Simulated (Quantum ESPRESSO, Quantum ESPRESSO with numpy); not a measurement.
# Calculated records

```json
{"subject": "GeCl2 (invented, CdI2 type): polar coupling, polarons and model mobilities", "lattice_ang": [[3.8514, 0.0, 0.0], [-1.9257, 3.3354, 0.0], [0.0, 0.0, 6.2366]], "atoms": [["Ge", 0.0, 0.0, 0.0], ["Cl", 0.3333, 0.6667, 0.2353], ["Cl", 0.6667, 0.3333, 0.7647]], "method": "DFT PBEsol, scalar-relativistic, plane waves, GBRV ultrasoft pseudopotentials", "program": "Quantum ESPRESSO 7.5 and Quantum ESPRESSO with numpy post-processing", "settings_of_one_run": "cutoff 45 Ry, 9×9×4 k-mesh, fixed occupations, acoustic sum rule “simple”, q direction (0, 0, 1)", "notes": "The structure was built from a prototype and need not be the compound’s stable phase. The continuum model cannot tell whether a carrier traps itself on a few atoms, as holes do in many halides and oxides. These are closed-form models on parabolic, isotropic bands, good for trends. They leave out intervalley, optical deformation and piezoelectric scattering, so where polar coupling is weak the mobilities can be several times too high, for holes up to ten times. Semilocal functionals usually give gaps that are too small, and light masses that are too light along with them. Spin–orbit coupling is left out, which can shift and split bands of the heavier elements. The structure was built on a prototype and is not known to exist; its stability against other structures was not tested.", "results": {"electron_polaron": "α = 3.56, binding 119 meV, Hellwarth mobility (polar modes) 9.97 cm²/Vs at 300 K", "hole_polaron": "α = 5.01, binding 173 meV, Hellwarth mobility (polar modes) 1.73 cm²/Vs at 300 K", "electron_hydrogenic_level": "1.09 meV, effective-mass donor or acceptor, conductivity mass and static constant", "electron_bohr_radius": "84.7 Å", "hole_hydrogenic_level": "2.99 meV, effective-mass donor or acceptor, conductivity mass and static constant", "hole_bohr_radius": "30.9 Å", "wannier_exciton_binding": "237, 0.8 meV, with eps_inf and with eps_static"}}
```

Wall times in the study that this comes from, which may hold more runs than are used here (PBEsol, GeCl2, 3 atoms, cutoff 45 Ry), on shared hosts:

| program | run | k-mesh | dense mesh | hardware | runs | wall time |
| --- | --- | --- | --- | --- | --- | --- |
| Quantum ESPRESSO's pw.x | SCF | 6×6×4 | – | 4 MPI ranks of Arm Neoverse V2 | 1 | 4.7 s |
| Quantum ESPRESSO's pw.x | cell relaxation | 9×9×4 | – | 4 MPI ranks of Arm Neoverse V2 | 1 | 1.7 min |
| Quantum ESPRESSO's pw.x | SCF | 9×9×4 | – | 4 MPI ranks of Arm Neoverse V2 | 1 | 10 s |
| Quantum ESPRESSO's pw.x | states at fixed density | 18×18×8 | 18×18×8 | 4 MPI ranks of Arm Neoverse V2 | 1 | 42 s |
| Quantum ESPRESSO's pw.x | bands at fixed density | – | – | 4 MPI ranks of Arm Neoverse V2 | 10 | 1.4 to 24 s each |
| Quantum ESPRESSO's pw.x | relaxation of atoms | 6×6×4 | – | 4 MPI ranks of Arm Neoverse V2 | 6 | 28 to 58 s each |
| Quantum ESPRESSO's ph.x | phonons by linear response | 9×9×4 | – | 4 MPI ranks of Arm Neoverse V2 | 1 | 4.6 min |
| Quantum ESPRESSO's dynmat.x | zone-centre modes, IR and Raman | 9×9×4 | – | 1 thread of Arm Neoverse V2 | 3 | 0.47 s each |

Each time is that of one step. Some steps read the files of earlier runs, which need not all be listed here.

[Launcher and loader lines and one remark on files are left out of these logs.]

[Logs are printed without paths, hosts, clocks, repeated set-up lines and the standing remarks that a program may print on its own settings, such as how far it seeks lower states.]

[Hosts, paths, dates, database ids (printed as entryN), source tags and the programs' standing remarks are cut or masked in the printed files.]
